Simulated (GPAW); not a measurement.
# Zn K-edge XANES of ZnAg (Cmmm), part 2 of 3

What does one-electron theory with a core hole give for the Zn K edge of ZnAg (Cmmm)?

GPAW 26.7.0; X-ray absorption from dipole matrix elements to empty bands, plane-wave PAW LDA.

So far. Step 2 (Ground state of the crystal): The mesh shows no gap, so the system is treated as a metal and the core electron is put at the Fermi level (neutral cell). Step 3 (Spectrum without a core hole, Zn atom 2): Main maxima below 30 eV (height): 4.2 eV (0.95), 7.6 eV (1.41), 12.0 eV (1.64), 20.6 eV (0.94) and 26.4 eV (1.15). A K edge sees empty p states on the absorber.

### 5. Spectrum with XCH, Zn atom 2

The holes are 6.8 Å apart. In GPAW the data set carries the hole's charge, so charge=0 means a charged cell and charge=-1 a neutral one. The excited electron is kept in the cell, where it fills the lowest empty states and screens the hole. After the field has converged, empty bands are computed with the density fixed and the dipole matrix elements are summed.

Contents of xas.py:

```python
import numpy as np
from ase import Atoms
from ase.parallel import parprint, paropen
from gpaw import GPAW, PW, FermiDirac, Mixer, MixerDif, setup_paths
from gpaw.test import gen
setup_paths.insert(0, '.')
gen('Zn', name='fch1s', xcname='LDA', corehole=(1, 0, 1), write_xml=True)
from gpaw.mpi import world
world.barrier()

atoms = Atoms('Ag8Zn8',
    cell=[[-4.65249666, -2.29968166, -4.42916164],
     [4.65249666, 2.29968166, -4.42916164],
     [-1.55083222, -6.89904498, 0]],
    scaled_positions=[[0, 0, 0],
     [0.5, 0.5, 0],
     [0.625, 0.375, 0.25],
     [0.25, 0.75, 0.5],
     [0.75, 0.25, 0.5],
     [0.375, 0.625, 0.75],
     [0.125, 0.875, 0.25],
     [0.875, 0.125, 0.75],
     [0.5625, 0.9375, 0.125],
     [0.0625, 0.4375, 0.125],
     [0.1875, 0.3125, 0.375],
     [0.8125, 0.6875, 0.625],
     [0.3125, 0.1875, 0.625],
     [0.9375, 0.5625, 0.875],
     [0.6875, 0.8125, 0.375],
     [0.4375, 0.0625, 0.875]],
    pbc=True)
atoms.calc = calc = GPAW(legacy_gpaw=True, mode=PW(430), xc='LDA', setups={8: 'fch1s'},
    kpts={'size': (3, 3, 3), 'gamma': True}, occupations=FermiDirac(0.1),
    charge=-1, mixer=Mixer(0.1, 5, 50), maxiter=150,
    convergence={'density': 0.0001}, txt='scf.txt')
energy = atoms.get_potential_energy() + calc.get_reference_energy()
ef = calc.get_fermi_level()
out = dict(energy=energy, fermi=ef, forces=atoms.get_forces().tolist())
parprint(f'all-electron energy {energy:.4f} eV, Fermi level {ef:.4f} eV')
ev = np.array([[calc.get_eigenvalues(k, s) for k in range(len(calc.get_ibz_k_points()))] for s in range(calc.get_number_of_spins())])
out['homo'], out['lumo'], out['counts'] = ev[ev < ef].max(), ev[ev > ef].min(), sorted(set((ev < ef).sum((0, 2)).tolist()))
out['filled'] = (ev[:, 0] < ef).sum(1).tolist()

from ase.units import Ha
from gpaw.xas import dipole_matrix_elements
nb = int(calc.get_number_of_electrons() / 2) + 153
top, nb = nb, nb + 8 + nb // 12
nscf = calc.fixed_density(kpts={'size': (3, 3, 4), 'gamma': True}, nbands=nb,
    convergence={'bands': top, 'eigenstates': 1e-5}, maxiter=60, txt='nscf.txt')
cell = atoms.cell.array
ops = [cell.T @ U.T @ np.linalg.inv(cell.T) for U in nscf.wfs.kd.symmetry.op_scc]
E = np.arange(-6, 34, 0.1)
fwhm = np.interp(E, [4, 25], [1.67, 3.5])
Y, X, zero, highest = 0, 0, 1e9, 1e9
for spin in range(nscf.get_number_of_spins()):
    wfs = nscf.wfs
    A = dipole_matrix_elements(wfs.setups[8])
    eps = np.zeros((wfs.kd.nibzkpts, nb))
    d = np.zeros((3, A.shape[1], wfs.kd.nibzkpts, nb), complex)
    for kpt in wfs.kpt_u:
        if kpt.s == spin and 8 in kpt.P_ani:
            eps[kpt.k] = kpt.eps_n * Ha
            d[:, :, kpt.k] = (kpt.weight * wfs.nspins / 2) ** 0.5 * np.inner(A, kpt.P_ani[8])
    world.sum(eps)
    world.sum(d)
    T = np.einsum('amkn,bmkn->abkn', d, d.conj()).real
    T = sum(np.einsum('ai,ijkn,bj->abkn', R, T, R) for R in ops) / len(ops)
    empty = eps > ef
    zero, highest = min(zero, eps[empty].min()), min(highest, eps[:, top - 1].min())
    lines = [(eps, T, empty)] if spin == 0 else lines + [(eps, T, empty)]
for eps, T, empty in lines:
    f = np.einsum('aakn->akn', T).reshape(3, -1)
    x = eps.ravel() - zero
    w = np.interp(x, E, fwhm) / 2.35482
    g = np.exp(-0.5 * ((E[:, None] - x) / w) ** 2) / (w * (2 * np.pi) ** 0.5)
    Y = Y + (f * empty.ravel()) @ g.T
    X = X + (f * ~empty.ravel()) @ g.T
out.update(E=E.round(2).tolist(), xas=Y.tolist(), xes=X.tolist(), zero=zero, valid=highest - zero, nk=len(eps), nb=nb)
for i in range(0, len(E), 10):
    parprint(f'{E[i]:7.2f}', *(f'{v:10.3e}' for v in Y[:, i]))
import json
with paropen('out.json', 'w') as f:
    json.dump(out, f)
```

Command:

```bash
$ OMP_NUM_THREADS=1 mpirun -n 4 gpaw python xas.py
```

Numbers of over 12 decimals in the logs are rounded to 6 here.

Log:

```text
Input parameters:
  charge: -1
  convergence: {density: 0.0001}
  kpts: {gamma: True,
         size: (3, 3, 3)}
  maxiter: 150
  mixer: {backend: pulay,
          beta: 0.1,
          method: separate,
          nmaxold: 5,
          weight: 50}
  mode: {ecut: 430.0,
         name: pw}
  occupations: {fixmagmom: False,
                name: fermi-dirac,
                width: 0.1}
  setups: {8: fch1s}

Initialize ...

[... PAW data sets ...]

Reference energy: -1536339.797516  # eV

Spin-paired calculation

[... convergence settings ...]
Symmetries present (total): 1
  [... symmetry matrices ...]

27 k-points: 3 x 3 x 3 Monkhorst-Pack grid
14 k-points in the irreducible part of the Brillouin zone
       k-points in crystal coordinates                weights
   0:     0.00000000    0.00000000    0.00000000          1/27
   1:     0.00000000    0.00000000    0.33333333          2/27
   2:     0.00000000    0.33333333   -0.33333333          2/27
   3:     0.00000000    0.33333333    0.00000000          2/27
   4:     0.00000000    0.33333333    0.33333333          2/27
   5:     0.33333333   -0.33333333   -0.33333333          2/27
   6:     0.33333333   -0.33333333    0.00000000          2/27
   7:     0.33333333   -0.33333333    0.33333333          2/27
   8:     0.33333333    0.00000000   -0.33333333          2/27
   9:     0.33333333    0.00000000    0.00000000          2/27
          ...
  13:     0.33333333    0.33333333    0.33333333          2/27

Wave functions: Plane wave expansion
  Cutoff energy: 430.000 eV
  Number of coefficients (min, max): 5091, 5129
  Pulay-stress correction: 0.000000 eV/Ang^3 (de/decut=0.000000)
  Using FFTW library
  Wavefunction extrapolation:
    Improved wavefunction reuse through dual PAW basis

Occupation numbers: Fermi-Dirac:
  width: 0.1000  # eV

Eigensolver
   Davidson(niter=2)

Densities:
  Coarse grid: 35*35*35 grid
  Fine grid: 70*70*70 grid
  Total Charge: 0.000000

Density mixing:
  Method: separate
  Backend: pulay
  Linear mixing parameter: 0.1
  old densities: 5
  Width of damping distribution: 1.1
  Damping of long wavelength oscillations: 50

[... Hamiltonian set-up ...]
Number of atoms: 16
Number of atomic orbitals: 168
Number of bands in calculation: 144
Number of valence electrons: 233
Bands to converge: occupied

... initialized

Initializing position-dependent things.

Density initialized from atomic densities
Creating initial wave functions:
  144 bands from LCAO basis set

                       Ag

                           Zn

                      Zn
                Zn     Ag      Ag

           Zn     Ag     Ag
             Ag     Ag     Zn
                      Zn
       Ag
                Zn
           Zn

Atomic positions and initial magnetic moments

Positions:
   0 Ag     0.000000    0.000000    0.000000    ( 0.0000,  0.0000,  0.0000)
   1 Ag     0.000000    0.000000   -4.429162    ( 0.0000,  0.0000,  0.0000)
   2 Ag    -1.550832   -2.299682   -4.429162    ( 0.0000,  0.0000,  0.0000)
   3 Ag     1.550832   -2.299682   -4.429162    ( 0.0000,  0.0000,  0.0000)
   4 Ag    -3.101664   -4.599363   -4.429162    ( 0.0000,  0.0000,  0.0000)
   5 Ag     0.000000   -4.599363   -4.429162    ( 0.0000,  0.0000,  0.0000)
   6 Ag     3.101664    0.000000   -4.429162    ( 0.0000,  0.0000,  0.0000)
[...]
13 Zn    -3.101664   -6.899045   -6.643742    ( 0.0000,  0.0000,  0.0000)
  14 Zn     0.000000   -2.299682   -6.643742    ( 0.0000,  0.0000,  0.0000)
  15 Zn    -3.101664   -6.899045   -2.214581    ( 0.0000,  0.0000,  0.0000)

Unit cell:
           periodic     x           y           z      points  spacing
  1. axis:    yes   -4.652497   -2.299682   -4.429162    35     0.1704
  2. axis:    yes    4.652497    2.299682   -4.429162    35     0.1704
  3. axis:    yes   -1.550832   -6.899045    0.000000    35     0.1571

  Lengths:   6.822883   6.822883   7.071202
  Angles:  118.580913  61.419087  99.042985

Effective grid spacing dv^(1/3) = 0.1806

iter:   1   -62.434265
iter:   2   -58.687154   -1.10  -1.40
iter:   3   -55.218058   -1.36  -1.47
iter:   4   -55.157268   -2.82  -1.77
iter:   5   -55.077634   -2.09  -1.76
iter:   6   -54.931749   -2.60  -2.40
iter:   7   -54.899916   -3.21  -2.62
iter:   8   -54.895651c  -5.00  -3.12
iter:   9   -54.893120c  -4.41  -3.21
iter:  10   -54.893076c  -5.69  -3.60
iter:  11   -54.893023c  -6.08  -3.67
iter:  12   -54.893025c  -6.20  -3.80
iter:  13   -54.892979c  -7.24  -4.02c
iter:  14   -54.892954c  -7.11  -4.24c
iter:  15   -54.892955c  -7.46c -4.45c

Converged after 15 iterations.

Dipole moment: (0.677543, 0.943734, -0.542598) |e|*Ang

Energy contributions relative to reference atoms: (reference = -1536339.797516)

Kinetic:        -28.758008
Potential:      +29.838155
External:        +0.000000
XC:             -57.256025
Entropy (-ST):   -0.104269
Local:           +1.335057
SIC:             +0.000000
--------------------------
Free energy:    -54.945089
Extrapolated:   -54.892955

Showing only first 2 kpts
 Kpt  Band  Eigenvalues  Occupancy
  0   114      5.51065    2.00000
  0   115      5.56181    2.00000
  0   116      6.02723    2.00000
  0   117      6.79838    1.99960

  1   114      6.65651    1.99990
  1   115      7.23615    1.96865
  1   116      7.26873    1.95683
[...]
Fermi level: 7.65012

No gap
No difference between direct/indirect transitions

Forces in eV/Ang:
  0 Ag   -0.04444   -0.01240   -0.06668
  1 Ag   -0.04444   -0.01240    0.06668
  2 Ag    0.04444    0.01240   -0.06668
  3 Ag   -0.00315   -0.06251    0.08380
  4 Ag   -0.00315   -0.06251   -0.08380
  5 Ag    0.00315    0.06251    0.08379
  6 Ag    0.04444    0.01240    0.06668
[...]
13 Zn   -0.12523    0.03200    0.00000
 14 Zn   -0.07789   -0.07922   -0.00000
 15 Zn    0.07789    0.07922    0.00000
Scalar-relativistic atomic LDA calculation for Zn (Zinc, Z=30)
Core hole in 1s state (1s occupation: 1.0)
600 radial gridpoints.
|------------------------------------------------|
|------------------------------------------------|
[... the atom generator's iteration count ...]

Energy contributions:
-------------------------
Kinetic:    +1455.313461
XC:           -60.592874
Potential:  -2831.921453
-------------------------
Total:      -1437.200866

state      eigenvalue         ekin         rmax
-----------------------------------------------
1s^1.0 :  -362.370562   457.247084        0.033
2s^2.0 :   -45.586324    89.692358        0.186
2p^6.0 :   -40.551796    88.902557        0.147
3s^2.0 :    -5.578362    20.178333        0.572
3p^6.0 :    -3.921210    18.278078        0.568
3d^10.0:    -1.035193    13.091422        0.530
4s^2.0 :    -0.603317     2.163486        1.866
4p^0.0 :    -0.343743     1.345124        2.300
-----------------------------------------------
(units: Bohr and Hartree)

Generating PAW setup
Kinetic energy of the core from tauc = 1332.765430
Cutoffs:
rc(s)=2.430
rc(p)=2.400
rc(d)=2.230
rc(vbar)=2.260
rc(comp)=2.200
rc(nct)=2.430

Kinetic energy of the core states: 1320.072273
Charge: 1.0
Core electrons: 17.0
Valence electrons: 12.0
Pseudo-core charge: 0.063801
Shape function alpha=2.066
Pseudo-electron charge 3.436182
state    eigenvalue         norm
--------------------------------
4s(2) :    -0.603317     1.206269
*s    :     0.396683
4p(0) :    -0.343743     1.021921
*p    :     0.656257
3d(10):    -1.035193     0.095984
*d    :    -0.035193
--------------------------------

Diagonalizing with gridspacing h=0.050

state   all-electron     PAW
-------------------------------
4s:      -0.603317    -0.603615
4p:      -0.343743    -0.343956
3d:      -1.035193    -1.035651
*f:                   -0.018332
-------------------------------
all-electron energy -1536394.6905 eV, Fermi level 7.6501 eV
[...]
31.00  1.384e-07  1.217e-07  1.566e-07
  32.00  1.387e-07  1.266e-07  1.532e-07
  33.00  1.415e-07  1.325e-07  1.520e-07
```

Elapsed: 7.3 min, on 4 MPI ranks of Arm Neoverse V1, shared host; peak memory 0.66 GiB; 29 min of CPU time.

The Zn K spectrum, Zn atom 2, excited-electron core hole (neutral cell) (energy from the lowest empty level; intensity scaled to a mean of 1 over the first 20 eV; polarised curves are means over the symmetry-equivalent atoms):

```csv
E (eV),isotropic,ε ∥ x,ε ∥ y,ε ∥ z
-2.0,0.00,0.00,0.00,0.00
-1.4,0.02,0.02,0.02,0.02
-0.8,0.10,0.12,0.10,0.09
-0.2,0.29,0.35,0.26,0.26
0.4,0.48,0.56,0.43,0.43
1.0,0.56,0.63,0.56,0.50
1.6,0.66,0.68,0.77,0.54
2.2,0.82,0.82,0.98,0.65
2.8,0.93,0.94,1.05,0.79
3.4,1.04,1.02,1.15,0.96
4.0,1.21,1.12,1.38,1.12
4.6,1.28,1.25,1.48,1.12
5.2,1.24,1.32,1.35,1.05
5.8,1.22,1.33,1.18,1.15
6.4,1.32,1.32,1.19,1.45
7.0,1.44,1.34,1.35,1.63
7.6,1.43,1.34,1.43,1.52
8.2,1.27,1.21,1.33,1.27
8.8,1.12,1.05,1.20,1.11
9.4,1.13,1.03,1.22,1.12
10.0,1.28,1.19,1.37,1.27
10.6,1.42,1.36,1.47,1.43
11.2,1.42,1.42,1.39,1.44
11.8,1.27,1.37,1.18,1.27
12.4,1.12,1.27,0.99,1.09
13.0,1.01,1.15,0.88,1.00
13.6,0.95,1.02,0.80,1.02
14.2,0.89,0.90,0.72,1.03
14.8,0.82,0.80,0.66,0.98
15.4,0.74,0.73,0.62,0.86
16.0,0.67,0.68,0.61,0.72
16.6,0.64,0.66,0.64,0.62
17.2,0.64,0.66,0.68,0.58
17.8,0.67,0.68,0.75,0.59
18.4,0.72,0.72,0.82,0.63
19.0,0.78,0.77,0.89,0.68
19.6,0.83,0.82,0.94,0.73
20.2,0.87,0.85,0.96,0.79
20.8,0.89,0.86,0.96,0.85
21.4,0.90,0.86,0.94,0.90
22.0,0.90,0.86,0.91,0.93
22.6,0.90,0.86,0.91,0.94
23.2,0.90,0.86,0.92,0.91
23.8,0.90,0.86,0.96,0.88
24.4,0.91,0.87,1.00,0.86
25.0,0.93,0.90,1.04,0.85
25.6,0.96,0.93,1.07,0.88
26.2,0.99,0.96,1.08,0.92
26.8,1.01,1.00,1.05,0.98
27.4,1.01,1.01,1.00,1.03
28.0,1.00,1.00,0.94,1.05
28.6,0.97,0.97,0.87,1.06
29.2,0.93,0.92,0.82,1.04
29.8,0.89,0.88,0.77,1.01
30.4,0.86,0.86,0.75,0.98
31.0,0.85,0.85,0.75,0.96
31.6,0.85,0.85,0.76,0.94
```

Main maxima below 30 eV (height): 4.6 eV (1.28), 7.2 eV (1.46), 10.8 eV (1.44) and 27.2 eV (1.01). 

The total-energy difference is 9671.83 eV. One term is added: -30.82 eV, since the hole is spin-paired here and a spin-polarised one costs that much less in the free atom (computed apart). The photon energy is then 9641.01 eV. The tabulated edge of the element is 9659 eV. The functional leaves an error in such absolute values: in the free atom LDA prices this hole 19.1 eV below PBE (computed apart), and PBE is itself good to a few eV.

### 6. Supercell without a hole, the energy reference

The cell and mesh change for the next run, so it gets a reference energy of its own.

Contents of scf.py:

```python
import numpy as np
from ase import Atoms
from ase.parallel import parprint, paropen
from gpaw import GPAW, PW, FermiDirac, Mixer, MixerDif, setup_paths
from gpaw.test import gen
setup_paths.insert(0, '.')
gen('Zn', name='nch1s', xcname='LDA', corehole=(1, 0, 0), write_xml=True)
from gpaw.mpi import world
world.barrier()

atoms = Atoms('Ag2Zn2',
    cell=[[3.10166444, 0, 0],
     [0, -4.59936332, 0],
     [-1.55083222, 2.29968166, -4.42916164]],
    scaled_positions=[[0, 0, 0],
     [0.5, 0.5, 0],
     [0.25, 0.75, 0.5],
     [0.75, 0.25, 0.5]],
    pbc=True)
atoms.calc = calc = GPAW(legacy_gpaw=True, mode=PW(430), xc='LDA', setups={2: 'nch1s'},
    kpts={'size': (6, 6, 6), 'gamma': True}, occupations=FermiDirac(0.1),
    charge=0, mixer=Mixer(0.1, 5, 50), maxiter=150,
    convergence={'density': 0.0001}, txt='scf.txt')
energy = atoms.get_potential_energy() + calc.get_reference_energy()
ef = calc.get_fermi_level()
out = dict(energy=energy, fermi=ef, forces=atoms.get_forces().tolist())
parprint(f'all-electron energy {energy:.4f} eV, Fermi level {ef:.4f} eV')
ev = np.array([[calc.get_eigenvalues(k, s) for k in range(len(calc.get_ibz_k_points()))] for s in range(calc.get_number_of_spins())])
out['homo'], out['lumo'], out['counts'] = ev[ev < ef].max(), ev[ev > ef].min(), sorted(set((ev < ef).sum((0, 2)).tolist()))
out['filled'] = (ev[:, 0] < ef).sum(1).tolist()
import json
with paropen('out.json', 'w') as f:
    json.dump(out, f)
```

Command:

```bash
$ OMP_NUM_THREADS=1 mpirun -n 4 gpaw python scf.py
```

Log:

```text
Input parameters:
  convergence: {density: 0.0001}
  kpts: {gamma: True,
         size: (6, 6, 6)}
  maxiter: 150
  mixer: {backend: pulay,
          beta: 0.1,
          method: separate,
          nmaxold: 5,
          weight: 50}
  mode: {ecut: 430.0,
         name: pw}
  occupations: {fixmagmom: False,
                name: fermi-dirac,
                width: 0.1}
  setups: {2: nch1s}

Initialize ...

[...]
warnings.warn(
<dir> UserWarning: Using symmetrized grid: (25,25,25).

  warnings.warn('Using symmetrized grid: ({},{},{}).\n'.format(*N_c))
<dir> UserWarning: Using symmetrized grid: (25,25,25).

  warnings.warn('Using symmetrized grid: ({},{},{}).\n'.format(*N_c))
<dir> UserWarning: Using symmetrized grid: (25,25,25).

  warnings.warn('Using symmetrized grid: ({},{},{}).\n'.format(*N_c))
all-electron energy -386516.5037 eV, Fermi level 7.5692 eV
[key lines of the parts left out:]
Converged after 22 iterations.
Dipole moment: (0.000000, 0.000000, -0.000000) |e|*Ang
Free energy:    -11.665854
Fermi level: 7.56921
```

It took 30 s on 4 MPI ranks; peak memory 0.21 GiB.

### 7. Spectrum with XCH, Zn atom 2

A smaller cell brings the holes closer; here they are 3.1 Å apart.

Changed against the first core-hole run: supercell atoms from 16 to 4; the field's mesh follows (3×3×3 to 6×6×6).

xas.py: that of step 5 with these lines changed.

```diff
@@ -10,25 +10,13 @@
 
-atoms = Atoms('Ag8Zn8',
-    cell=[[-4.65249666, -2.29968166, -4.42916164],
-     [4.65249666, 2.29968166, -4.42916164],
-     [-1.55083222, -6.89904498, 0]],
+atoms = Atoms('Ag2Zn2',
+    cell=[[3.10166444, 0, 0],
+     [0, -4.59936332, 0],
+     [-1.55083222, 2.29968166, -4.42916164]],
     scaled_positions=[[0, 0, 0],
      [0.5, 0.5, 0],
-     [0.625, 0.375, 0.25],
      [0.25, 0.75, 0.5],
-     [0.75, 0.25, 0.5],
-     [0.375, 0.625, 0.75],
-     [0.125, 0.875, 0.25],
-     [0.875, 0.125, 0.75],
-     [0.5625, 0.9375, 0.125],
-     [0.0625, 0.4375, 0.125],
-     [0.1875, 0.3125, 0.375],
-     [0.8125, 0.6875, 0.625],
-     [0.3125, 0.1875, 0.625],
-     [0.9375, 0.5625, 0.875],
-     [0.6875, 0.8125, 0.375],
-     [0.4375, 0.0625, 0.875]],
+     [0.75, 0.25, 0.5]],
     pbc=True)
-atoms.calc = calc = GPAW(legacy_gpaw=True, mode=PW(430), xc='LDA', setups={8: 'fch1s'},
-    kpts={'size': (3, 3, 3), 'gamma': True}, occupations=FermiDirac(0.1),
+atoms.calc = calc = GPAW(legacy_gpaw=True, mode=PW(430), xc='LDA', setups={2: 'fch1s'},
+    kpts={'size': (6, 6, 6), 'gamma': True}, occupations=FermiDirac(0.1),
     charge=-1, mixer=Mixer(0.1, 5, 50), maxiter=150,
@@ -45,5 +33,5 @@
 from gpaw.xas import dipole_matrix_elements
-nb = int(calc.get_number_of_electrons() / 2) + 153
+nb = int(calc.get_number_of_electrons() / 2) + 41
 top, nb = nb, nb + 8 + nb // 12
-nscf = calc.fixed_density(kpts={'size': (3, 3, 4), 'gamma': True}, nbands=nb,
+nscf = calc.fixed_density(kpts={'size': (6, 6, 6), 'gamma': True}, nbands=nb,
     convergence={'bands': top, 'eigenstates': 1e-5}, maxiter=60, txt='nscf.txt')
@@ -56,3 +44,3 @@
     wfs = nscf.wfs
-    A = dipole_matrix_elements(wfs.setups[8])
+    A = dipole_matrix_elements(wfs.setups[2])
     eps = np.zeros((wfs.kd.nibzkpts, nb))
@@ -60,5 +48,5 @@
     for kpt in wfs.kpt_u:
-        if kpt.s == spin and 8 in kpt.P_ani:
+        if kpt.s == spin and 2 in kpt.P_ani:
             eps[kpt.k] = kpt.eps_n * Ha
-            d[:, :, kpt.k] = (kpt.weight * wfs.nspins / 2) ** 0.5 * np.inner(A, kpt.P_ani[8])
+            d[:, :, kpt.k] = (kpt.weight * wfs.nspins / 2) ** 0.5 * np.inner(A, kpt.P_ani[2])
     world.sum(eps)
```

Command:

```bash
$ OMP_NUM_THREADS=1 mpirun -n 4 gpaw python xas.py
```

Log:

```text
Input parameters:
  charge: -1
  convergence: {density: 0.0001}
  kpts: {gamma: True,
         size: (6, 6, 6)}
  maxiter: 150
  mixer: {backend: pulay,
          beta: 0.1,
          method: separate,
          nmaxold: 5,
          weight: 50}
  mode: {ecut: 430.0,
         name: pw}
  occupations: {fixmagmom: False,
                name: fermi-dirac,
                width: 0.1}
  setups: {2: fch1s}

Initialize ...

[...]
warnings.warn(
<dir> UserWarning: Using symmetrized grid: (25,25,25).

  warnings.warn('Using symmetrized grid: ({},{},{}).\n'.format(*N_c))
<dir> UserWarning: Using symmetrized grid: (25,25,25).

  warnings.warn('Using symmetrized grid: ({},{},{}).\n'.format(*N_c))
all-electron energy -376844.6460 eV, Fermi level 8.0851 eV
[...]
32.00  1.302e-07  1.293e-07  1.465e-07
  33.00  1.453e-07  1.287e-07  1.424e-07
[key lines of the parts left out:]
Converged after 16 iterations.
Dipole moment: (-0.278453, -0.271924, -0.000000) |e|*Ang
Free energy:    -19.466666
Fermi level: 8.08508
```

It took 48 s on 4 MPI ranks; peak memory 0.28 GiB; 3.2 min of CPU time.

These settings depart from the first run's and aren't meant as converged.

Against the first run the r.m.s. difference is 7 %. The highest intensity below 24 eV goes from 7.2 eV (1.46) to 6.6 eV (1.36).

```csv
E (eV),first run,this run
-2.0,0.00,0.00
-0.5,0.19,0.14
1.0,0.56,0.51
2.5,0.88,1.02
4.0,1.21,1.14
5.5,1.22,1.30
7.0,1.44,1.35
8.5,1.19,1.19
10.0,1.28,1.21
11.5,1.35,1.29
13.0,1.01,1.12
14.5,0.85,0.83
16.0,0.67,0.61
17.5,0.65,0.66
19.0,0.78,0.85
20.5,0.88,0.89
22.0,0.90,0.85
23.5,0.90,0.87
25.0,0.93,1.00
26.5,1.00,1.09
28.0,1.00,0.96
29.5,0.91,0.83
31.0,0.85,0.82
```

(Part 2 of 3 ends here.)

[Banner, clock and machine lines of the logs are left out without a mark of their own.]

[Logs are printed without paths, hosts, clocks, repeated set-up lines and the standing remarks that a program may print on its own settings, such as how far it seeks lower states.]

[Hosts, paths, dates, database ids (printed as entryN), source tags and the programs' standing remarks are cut or masked in the printed files.]

[Lists of maxima count a maximum above −3 eV only where it reaches 4 % of the highest in the window and stands out from its surroundings by 2 % of it (1.5 % where it reaches 55 %); shoulders and weaker maxima are passed over, and of the rest the first, up to two pre-edge ones and the few strongest are named.]
